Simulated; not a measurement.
**The Bi2Te2S quintuple layer monolayer under a gate**

How does the Bi2Te2S quintuple layer monolayer take up charge from its gate?

Program: an electronic-structure code. Level of theory: plane-wave DFT, PBE-D3(BJ), built-in PAW, in the first sound run; inputs show where later runs differ. Results are calculated unless marked as measured.

## 1. The starting structure

The cell holds 5 atoms: 2 Te, 2 Bi and 1 S. Its edges and angles: a = 4.250 Å, b = 4.250 Å, c = 45.400 Å, α = 90.0°, β = 90.0°, γ = 120.0°. Vacuum lies along c.

## 2. Relaxation

The starting cell is a guess, so the in-plane lattice and the atoms are relaxed first, with the slab cut off from its images along the normal.

Contents of input.yaml:

```yaml
crystal:
  lattice:
    - [4.25, 0.0, 0.0]
    - [-2.125, 3.6806079661, 0.0]
    - [0.0, 0.0, 45.4000000022]
  atoms:
    - { symbol: Te, position: [0.3333333333, 0.6666666667, 0.4207048458] }
    - { symbol: Bi, position: [0.6666666667, 0.3333333333, 0.4570484581] }
    - { symbol: S, position: [0.0, 0.0, 0.5] }
    - { symbol: Bi, position: [0.3333333333, 0.6666666667, 0.5429515419] }
    - { symbol: Te, position: [0.6666666667, 0.3333333333, 0.5792951542] }
  periodic: [true, true, false]
kpoints:
  mp_grid: { grid: [12, 12, 1] }
hamiltonian:
  xc: pbe
  dispersion: d3bj
scf:
  occupations: { method: fermi_dirac, width: 0.05 }
  convergence: { dr2_threshold: 1.0e-09 }
relax:
  f_tol: 0.004
  max_steps: 90
  cell: {}
output:
  write_potential: true
  write_density: true
  volumetric_format: npy
```

On the command line:

```sh
> dft run input.yaml --threads 4 --pin off --max-ram 16384MiB --backend cpu --events-out ev --progress --plain --runs-dir out
```

Numbers of over 12 decimals in the logs are rounded to 6 here.

Log:

```text
Warning: relax.cell: scf.convergence.dr2_threshold = 1e-9 eV is looser than the 1.69010275792e-10 eV advised for a relaxation that steers and ends on the stress (1e-10 eV for each atom of the cell: 5, times the square of relax.cell.stress_2d_tol = 0.05 N/m over 17.2 Å (the atoms' height at the walk's start and 5 Å past either face), 2.907e-2 GPa, over a crystal's default 0.05). What an SCF threshold leaves in a stress goes as its square root, and in the free energy as the threshold itself, and one threshold admits the most on a small cell: [figures from the program's tests cut] Set scf.convergence.dr2_threshold to 1.69010275792e-10 eV or tighter. [rest of the remark cut]
Engine: dft, aarch64-unknown-linux-gnu
Pseudopotentials: kind: paw
Pseudopotential: Te, paw, valence charge 16, recommended cutoff 420 eV (normal), Te.paw
Pseudopotential: Bi, paw, valence charge 15, recommended cutoff 420 eV (normal), Bi.paw
Pseudopotential: S, paw, valence charge 6, recommended cutoff 420 eV (normal), S.paw
Functional definition: PBE
  parameter kappa = 0.804
  parameter beta = 0.066725
  exchange = pbe_x(kappa = kappa, mu = beta*pi^2/3)
  correlation = pbe_c(beta = beta)
Crystal: 5 atoms, lattice volume = 710.173 Å³
Basis set: ecut = 420 eV, 13825 PW (Γ), exchange–correlation on 60×60×640 points (8 copies of the dense FFT grid, shifted against one another)
Bands: 41, of which v1, the nominal top of the filled ones, is band 34 counted from 1 (33 counted from 0)
Symmetry: 12 space group operations
Space group: P-3m1 (ITA 164), of the structure as read, at distance tolerance 8.9e-5 Å
k-points: 19 of 144
Non-local potential: Te, projectors of the file, l = 0: 2, l = 1: 2, l = 2: 2, l = 3: 2
Non-local potential: Bi, projectors of the file, l = 0: 2, l = 1: 2, l = 2: 2, l = 3: 2
Non-local potential: S, projectors of the file, l = 0: 2, l = 1: 2, l = 2: 2
PAW form: soft (Blöchl's): semilocal exchange-correlation on the pseudo side does not see the compensation charge
PAW one-centre angular grid: Te, 590 points (default); XC on 64 Gauss nodes
PAW one-centre angular grid: Bi, 590 points (default); XC on 64 Gauss nodes
PAW one-centre angular grid: S, 110 points (default); XC on 64 Gauss nodes
Initial density: superposition of atomic densities (neutral atoms: chi_scale 0, normalization atom), corrected by the library's trained network
Initial wavefunctions: pseudopotential atomic-orbital guess
Functional: x = pbe(κ = 0.804, μ = 0.219515), c = pbe(β = 0.066725)
SCF iter   1: F=—  HF=-39657.889430 eV  |F-HF|=—  |Δ(HF+E_count)|=         —  Δρ=7.26e-4  dr2=3.40e-2  ethr=1.77e-3  ⟨swp⟩=18.7  Hψ=5354  notcnv=0
preconditioner: auto → Resta (q_TF=auto, 1.845 Å⁻¹)  ε∞=1.8  [insulator: Δε(μ)=0.935 eV  Ē_g=8.277 eV  σ=0.050 eV  W_gap=1.00  n_scr=92 (ndim 8)  ℏωp=7.4 eV  f_vac=0.751  D(μ)=0.00/eV (n_scr^D=0)  ε∞_Penn≈1.8  vacuum switching on, ρ_ref=5.0e-3 e/Å³]
SCF iter   2: F=—  HF=-39657.897270 eV  |F-HF|=—  |Δ(HF+E_count)|=   7.84e-3  Δρ=1.10e-3  dr2=8.50e-2  ethr=5.00e-5  ⟨swp⟩=4.1  Hψ=2091  notcnv=0  defer=21
SCF iter   3: F=—  HF=-39657.888711 eV  |F-HF|=—  |Δ(HF+E_count)|=   8.56e-3  Δρ=3.03e-4  dr2=2.15e-3  ethr=5.00e-5  ⟨swp⟩=2.9  Hψ=1057  notcnv=0  defer=21
SCF iter   4: F=—  HF=-39657.889070 eV  |F-HF|=—  |Δ(HF+E_count)|=   3.58e-4  Δρ=1.40e-4  dr2=1.42e-4  ethr=3.16e-6  ⟨swp⟩=3.7  Hψ=1478  notcnv=0  defer=21
SCF iter   5: F=—  HF=-39657.889428 eV  |F-HF|=—  |Δ(HF+E_count)|=   3.59e-4  Δρ=5.51e-5  dr2=1.97e-5  ethr=2.09e-7  ⟨swp⟩=3.3  Hψ=1463  notcnv=0  defer=21
SCF iter   6: F=—  HF=-39657.889506 eV  |F-HF|=—  |Δ(HF+E_count)|=   7.73e-5  Δρ=1.89e-5  dr2=4.76e-6  ethr=2.90e-8  ⟨swp⟩=3.5  Hψ=1570  notcnv=0  defer=21
SCF iter   7: F=—  HF=-39657.889283 eV  |F-HF|=—  |Δ(HF+E_count)|=   2.22e-4  Δρ=4.35e-6  dr2=1.55e-7  ethr=7.00e-9  ⟨swp⟩=3.1  Hψ=1578  notcnv=0  defer=21
SCF iter   8: F=—  HF=-39657.889284 eV  |F-HF|=—  |Δ(HF+E_count)|=   1.47e-7  Δρ=1.47e-6  dr2=1.99e-8  ethr=2.28e-10  ⟨swp⟩=3.2  Hψ=1720  notcnv=0  defer=21
SCF iter   9: F=—  HF=-39657.889284 eV  |F-HF|=—  |Δ(HF+E_count)|=   3.34e-8  Δρ=4.91e-7  dr2=2.69e-9  ethr=2.93e-11  ⟨swp⟩=3.6  Hψ=1657  notcnv=0  defer=21
SCF iter  10: F=-39657.889284 eV  HF=-39657.889284 eV  |F-HF|=7.86e-10  |Δ(HF+E_count)|=   2.25e-9  Δρ=9.37e-8  dr2=5.51e-11  ethr=1.47e-12  ⟨swp⟩=11.4  Hψ=5719  notcnv=0
SCF 1 converged in 10 iterations: F = -39657.889284 eV  dr2 = 5.51e-11
  greatest PAW one-centre occupation: 0.998 electrons in one spin orbital (limit 2), on the Te atom at site 4 (counted from 0), in its partial waves of l = 2
relax step   1: F+E_penalty+E_count = -39657.88928354 eV  Δ(F+E_penalty+E_count) = +0.000e0 eV  max|allowed force component| = 1.722e0 eV/Å  Δτ_max = 0.0000 Å  P = +0.435 N/m  Ω = 710.173 Å³  fix = [c, alpha, beta]  reactions: c +0.000 N/m  (10 SCF iters, accepted)
Crystal: 5 atoms, lattice volume = 707.611 Å³
Basis set: ecut = 420 eV, 13777 PW (Γ), exchange–correlation on 60×60×640 points (8 copies of the dense FFT grid, shifted against one another)
Initial density: handed on by an earlier stage of this run
Initial wavefunctions: those handed on with the density
iter 1 solved again at ethr=1.74e-3 eV; its pass at ethr=3.10e-3 eV (dr2=1.19e0 eV) is discarded
SCF iter   1: F=—  HF=-39658.250204 eV  |F-HF|=—  |Δ(HF+E_count)|=         —  Δρ=3.83e-3  dr2=1.19e0  ethr=1.74e-3  ⟨swp⟩=1.7  Hψ=4599  notcnv=0
preconditioner: auto → Resta (q_TF=auto, 1.846 Å⁻¹)  ε∞=1.8  [insulator: Δε(μ)=1.143 eV  Ē_g=8.129 eV  σ=0.050 eV  W_gap=1.00  n_scr=92 (ndim 8)  ℏωp=7.4 eV  f_vac=0.749  D(μ)=0.00/eV (n_scr^D=0)  ε∞_Penn≈1.8  vacuum switching on, ρ_ref=4.8e-3 e/Å³]
SCF iter   2: F=—  HF=-39658.575865 eV  |F-HF|=—  |Δ(HF+E_count)|=   3.26e-1  Δρ=8.62e-3  dr2=5.44e0  ethr=1.74e-3  ⟨swp⟩=6.2  Hψ=2034  notcnv=0  defer=5  recentre
SCF iter   3: F=—  HF=-39658.128483 eV  |F-HF|=—  |Δ(HF+E_count)|=   4.47e-1  Δρ=1.86e-3  dr2=1.44e-1  ethr=1.74e-3  ⟨swp⟩=4.1  Hψ=1422  notcnv=0  defer=18
SCF iter   4: F=—  HF=-39658.108871 eV  |F-HF|=—  |Δ(HF+E_count)|=   1.96e-2  Δρ=6.90e-4  dr2=5.05e-3  ethr=2.11e-4  ⟨swp⟩=3.4  Hψ=1281  notcnv=0  defer=18
SCF iter   5: F=—  HF=-39658.108686 eV  |F-HF|=—  |Δ(HF+E_count)|=   1.85e-4  Δρ=2.29e-4  dr2=4.22e-4  ethr=7.43e-6  ⟨swp⟩=3.2  Hψ=1274  notcnv=0  defer=18
SCF iter   6: F=—  HF=-39658.108797 eV  |F-HF|=—  |Δ(HF+E_count)|=   1.11e-4  Δρ=4.97e-5  dr2=2.53e-5  ethr=6.20e-7  ⟨swp⟩=3.2  Hψ=1692  notcnv=0  defer=18
SCF iter   7: F=—  HF=-39658.108823 eV  |F-HF|=—  |Δ(HF+E_count)|=   2.56e-5  Δρ=1.24e-5  dr2=1.34e-6  ethr=3.73e-8  ⟨swp⟩=3.1  Hψ=1659  notcnv=0  defer=18
[...]
SCF iter   4: F=—  HF=-39658.199762 eV  |F-HF|=—  |Δ(HF+E_count)|=   1.73e-3  Δρ=5.11e-4  dr2=1.04e-3  ethr=3.25e-5  ⟨swp⟩=1.8  Hψ=1044  notcnv=0  defer=3
SCF iter   5: F=—  HF=-39658.199848 eV  |F-HF|=—  |Δ(HF+E_count)|=   8.58e-5  Δρ=6.79e-5  dr2=2.73e-5  ethr=1.52e-6  ⟨swp⟩=3.1  Hψ=1367  notcnv=0  defer=4
SCF iter   6: F=—  HF=-39658.199880 eV  |F-HF|=—  |Δ(HF+E_count)|=   3.25e-5  Δρ=1.90e-5  dr2=1.76e-6  ethr=4.01e-8  ⟨swp⟩=3.6  Hψ=1759  notcnv=0  defer=4
SCF iter   7: F=—  HF=-39658.199662 eV  |F-HF|=—  |Δ(HF+E_count)|=   2.18e-4  Δρ=3.86e-6  dr2=1.20e-7  ethr=2.59e-9  ⟨swp⟩=3.3  Hψ=1747  notcnv=0  defer=4
SCF iter   8: F=—  HF=-39658.199662 eV  |F-HF|=—  |Δ(HF+E_count)|=   5.17e-8  Δρ=1.37e-6  dr2=1.28e-8  ethr=1.76e-10  ⟨swp⟩=2.7  Hψ=1543  notcnv=0  defer=4
SCF iter   9: F=—  HF=-39658.199662 eV  |F-HF|=—  |Δ(HF+E_count)|=   1.94e-8  Δρ=4.24e-7  dr2=1.23e-9  ethr=1.88e-11  ⟨swp⟩=3.9  Hψ=1701  notcnv=0  defer=4
SCF iter  10: F=-39658.199662 eV  HF=-39658.199662 eV  |F-HF|=1.02e-10  |Δ(HF+E_count)|=   4.13e-9  Δρ=8.63e-8  dr2=3.95e-11  ethr=1.47e-12  ⟨swp⟩=11.4  Hψ=5623  notcnv=0
SCF 3 converged in 10 iterations: F = -39658.199662 eV  dr2 = 3.95e-11
relax step   3: F+E_penalty+E_count = -39658.19966202 eV  Δ(F+E_penalty+E_count) = -9.106e-2 eV  max|allowed force component| = 6.636e-2 eV/Å  Δτ_max = 0.1790 Å  P = -0.413 N/m  Ω = 713.288 Å³  energy of the carried Pulay correction = -1.122e-4 eV  fix = [c, alpha, beta]  reactions: c -0.000 N/m  (10 SCF iters, accepted)
[...]
relax step   4: F+E_penalty+E_count = -39658.20491068 eV  Δ(F+E_penalty+E_count) = -5.249e-3 eV  max|allowed force component| = 1.655e-2 eV/Å  Δτ_max = 0.0399 Å  P = -0.253 N/m  Ω = 706.733 Å³  energy of the carried Pulay correction = +1.245e-4 eV  fix = [c, alpha, beta]  reactions: c -0.000 N/m  (9 SCF iters, accepted)
[...]
relax step   5: F+E_penalty+E_count = -39658.20569328 eV  Δ(F+E_penalty+E_count) = -7.826e-4 eV  max|allowed force component| = 5.601e-3 eV/Å  Δτ_max = 0.0085 Å  P = -0.051 N/m  Ω = 703.268 Å³  energy of the carried Pulay correction = +2.505e-4 eV  fix = [c, alpha, beta]  reactions: c -0.000 N/m  (7 SCF iters, accepted)
[...]
relax step   6: F+E_penalty+E_count = -39658.20573718 eV  Δ(F+E_penalty+E_count) = -4.390e-5 eV  max|allowed force component| = 4.118e-4 eV/Å  Δτ_max = 0.0009 Å  P = -0.005 N/m  Ω = 702.761 Å³  energy of the carried Pulay correction = +2.690e-4 eV  fix = [c, alpha, beta]  reactions: c -0.000 N/m  (6 SCF iters, accepted)
Initial wavefunctions: pseudopotential atomic-orbital guess (no wavefunctions were taken with the density)
iter 1 solved again at ethr=1.99e-6 eV; its pass at ethr=3.10e-3 eV (dr2=1.36e-3 eV) is discarded
SCF iter   1: F=—  HF=-39658.205692 eV  |F-HF|=—  |Δ(HF+E_count)|=         —  Δρ=5.80e-6  dr2=5.18e-8  ethr=1.99e-6  ⟨swp⟩=5.6  Hψ=8081  notcnv=0
eigensolver tolerance schedule: the retry pair's looser diagonalisation over-reported the residual by 26170.69 of it (diagonalisation noise at an unbounded share of the residual, at the tolerance the schedule requests for it); recorded, not acted on — ethr = c·dr2/N_el stays at c = 1.0e-1
preconditioner: auto → Resta (q_TF=auto, 1.849 Å⁻¹)  ε∞=1.8  [insulator: Δε(μ)=0.989 eV  Ē_g=8.339 eV  σ=0.050 eV  W_gap=1.00  n_scr=80 (ndim 8)  ℏωp=7.4 eV  f_vac=0.756  D(μ)=0.00/eV (n_scr^D=0)  ε∞_Penn≈1.8  vacuum switching on, ρ_ref=5.0e-3 e/Å³]
SCF iter   2: F=—  HF=-39658.205467 eV  |F-HF|=—  |Δ(HF+E_count)|=   2.25e-4  Δρ=2.91e-6  dr2=2.17e-8  ethr=7.62e-11  ⟨swp⟩=6.3  Hψ=3343  notcnv=0
SCF iter   3: F=—  HF=-39658.205467 eV  |F-HF|=—  |Δ(HF+E_count)|=   8.86e-9  Δρ=1.20e-6  dr2=7.82e-9  ethr=3.18e-11  ⟨swp⟩=3.4  Hψ=1431  notcnv=0
SCF iter   4: F=—  HF=-39658.205467 eV  |F-HF|=—  |Δ(HF+E_count)|=   3.69e-9  Δρ=6.25e-7  dr2=2.08e-8  ethr=1.15e-11  ⟨swp⟩=3.3  Hψ=1548  notcnv=0  recentre
SCF iter   5: F=—  HF=-39658.205467 eV  |F-HF|=—  |Δ(HF+E_count)|=   1.77e-9  Δρ=3.23e-7  dr2=1.81e-9  ethr=1.15e-11  ⟨swp⟩=2.3  Hψ=983  notcnv=0
SCF iter   6: F=-39658.205467 eV  HF=-39658.205467 eV  |F-HF|=7.28e-12  |Δ(HF+E_count)|=  5.09e-11  Δρ=7.57e-8  dr2=1.67e-11  ethr=1.47e-12  ⟨swp⟩=17.5  Hψ=6132  notcnv=0
SCF 7 converged in 6 iterations: F = -39658.205467 eV  dr2 = 1.67e-11
relax step   7: F+E_penalty+E_count = -39658.20546674 eV  Δ(F+E_penalty+E_count) = +2.704e-4 eV  max|allowed force component| = 4.285e-4 eV/Å  Δτ_max = 0.0000 Å  P = -0.005 N/m  Ω = 702.761 Å³  fix = [c, alpha, beta]  reactions: c -0.000 N/m  stress off target by 4.64e-3 N/m on what of the cell is left free  SCF on the basis re-selected at this cell (its energy is not comparable with the rows above)  (6 SCF iters)
basis re-selected at this cell: Δ(F+E_penalty+E_count) = +2.704e-4 eV, ΔP = +0.000 N/m vs the last step (what re-selecting the basis moved, of the pressure what is left beyond the Pulay correction that the steps carried, after the strain that the cell walked since its last selection, with what the two solves' SCF thresholds leave and, on support functions, any second-order correction that the steps lacked; it is no m [...]
SCF converged after 6 iterations
Free energy (F): -39658.205467 eV
Harris-Foulkes:  -39658.205467 eV  (|F-HF|=7.28e-12)
Internal energy: -39658.205464 eV  (E = F + TS)
E sigma→0 (E₀):  -39658.205465 eV
Entropy (-TS):   -0.000003 eV (-0.001 meV/atom)
Fermi energy:    -4.841375 eV
--- Per-component energies (eV) ---
  E_band       = -1677.167744
  E_kinetic    = 1069.268529
  E_local      = -227741.141102  (includes V_loc(G=0)·N_el)
  E_nonlocal   = 531.484764
  E_hartree    = 113192.158779
  E_xc         = -649.048030
  E_vxc        = -584.683062  (∫ρ·V_xc dr)
  E_paw        = -31250.330402  (= ΣΔE_a)
  E_vpaw       = -1336.413073  (= ΣTr[D̂ρ^β])
  E_aug_tail   = -0.001252  (compensation charges beyond the density's cutoff)
  E_ewald      = 105191.112546
  E_disp       = -1.709296  (pairwise vdW)
  E_smearing   = -0.000003  (= −TS)
  E_closure    = 0.000000  (closes the sum)
  Σ components = -39658.205467   (vs F -39658.205467, Δ=0.00e0)
--- Forces (eV/Å), atoms counted from 1 ---
  atom   1  Te     0.00000000    -0.00000000     0.00037095
  atom   2  Bi     0.00000000    -0.00000000     0.00042848
  atom   3  S     -0.00000000    -0.00000000     0.00000000
  atom   4  Bi    -0.00000000     0.00000000    -0.00042848
  atom   5  Te    -0.00000000     0.00000000    -0.00037095
  max |Σ_I F_I| component: 1.16e-17 eV/Å
--- 2D stress c σ (N/m, compression-positive) ---
       -0.004641      -0.000000      -0.000000
        0.000000      -0.004641      -0.000000
       -0.000000      -0.000000      -0.000000
  P = ½ c Tr σ = -0.0046 N/m
--- Band table (eV; the first three rows and the last of 19) ---
  k-point 0: bands = [... 30 lower, -5.9277, -5.8078, -5.6521, -5.6521, -4.4077, -3.5540, -3.5540, -2.7891, ... 3 higher]
  k-point 1: bands = [... 30 lower, -6.1008, -6.0118, -5.7034, -5.3966, -4.0008, -3.5248, -3.4309, -2.6506, ... 3 higher]
  k-point 2: bands = [... 30 lower, -6.2646, -5.8349, -5.7949, -5.6637, -3.7915, -3.1542, -2.9638, -2.4978, ... 3 higher]
  k-point 18: bands = [... 30 lower, -7.5550, -6.7906, -5.8972, -5.8972, -3.4076, -2.2459, -2.2459, -1.6816, ... 3 higher]
  the weakly bound empty levels are not read free of the cell's end (no_gap_told)
--- Relaxed structure (6 steps of the walk, 6 accepted, 1 SCFs on fresh bases) ---
  F+E_penalty+E_count = -39658.20546674 eV   max|allowed force component| = 4.285e-4 eV/Å   (the final SCF, on the basis selected at the relaxed cell)
  cell:  # Å, volume = 702.7608 Å³
    - [4.227762, 0.0, 0]
    - [-2.113881, 3.661349, 0]
    - [0, 0, 45.4000000022]
  atoms:
    - { symbol: Te, position: [0.333333, 0.666667, 0.422214] }
    - { symbol: Bi, position: [0.666667, 0.333333, 0.461823] }
    - { symbol: S, position: [0, 0, 0.500000] }
    - { symbol: Bi, position: [0.333333, 0.666667, 0.538177] }
    - { symbol: Te, position: [0.666667, 0.333333, 0.577786] }
```

The job ended after 71 s (4 threads of Arm Neoverse V1, shared host; peak memory 1.5 GiB).

The steps of the relaxation:

```
step  energy less that of the first step (eV)  largest force component (eV/Å)  volume (Å³)
   1                                   0.0000                          1.7222       710.17
   2                                  -0.2193                          0.7676       707.61
   3                                  -0.3104                          0.0664       713.29
   4                                  -0.3156                          0.0165       706.73
   5                                  -0.3164                          0.0056       703.27
   6                                  -0.3165                          0.0004       702.76
  7*                                  -0.3162                          0.0004       702.76
```

Relaxation steps marked * repeat the geometry before them on a plane-wave basis chosen anew for their cell, so energy and pressure can jump there.

Forces are held to the 12 operations that the run works with; a distortion that breaks them can't arise in this run.

```
cell as run  before  after  change
      a (Å)   4.250  4.228  -0.5 %
      b (Å)   4.250  4.228  -0.5 %
```

The atoms that moved most (Å, along periodic axes as changes of fractional coordinates times the final cell, across vacuum about the mean position):

```
atom     dx     dy      dz  length
 Bi4  0.000  0.000  -0.217   0.217
 Bi2  0.000  0.000   0.217   0.217
 Te5  0.000  0.000  -0.069   0.069
 Te1  0.000  0.000   0.069   0.069
```

Final coordinates:

```xyz
5
Lattice="4.2278 0.0000 0.0000 -2.1139 3.6613 0.0000 0.0000 0.0000 45.4000" Properties=species:S:1:pos:R:3
Te    0.0000    2.4409   19.1685
Bi    2.1139    1.2204   20.9668
S     0.0000    0.0000   22.7000
Bi    0.0000    2.4409   24.4332
Te    2.1139    1.2204   26.2315
```

The lattice constant a goes from 4.250 to 4.228 Å.

[end of part 1 of 3]

[Logs are printed without paths, hosts, clocks, repeated set-up lines and the standing remarks that a program may print on its own settings, such as how far it seeks lower states.]

[Hosts, paths, dates, database ids (printed as entryN), source tags and the programs' standing remarks are cut or masked in the printed files.]

[Maps of the electrostatic potential energy from the program leave out the sawtooth potential of an applied field or a dipole correction, so their vacuum need not be flat; planar profiles and work functions include it.]
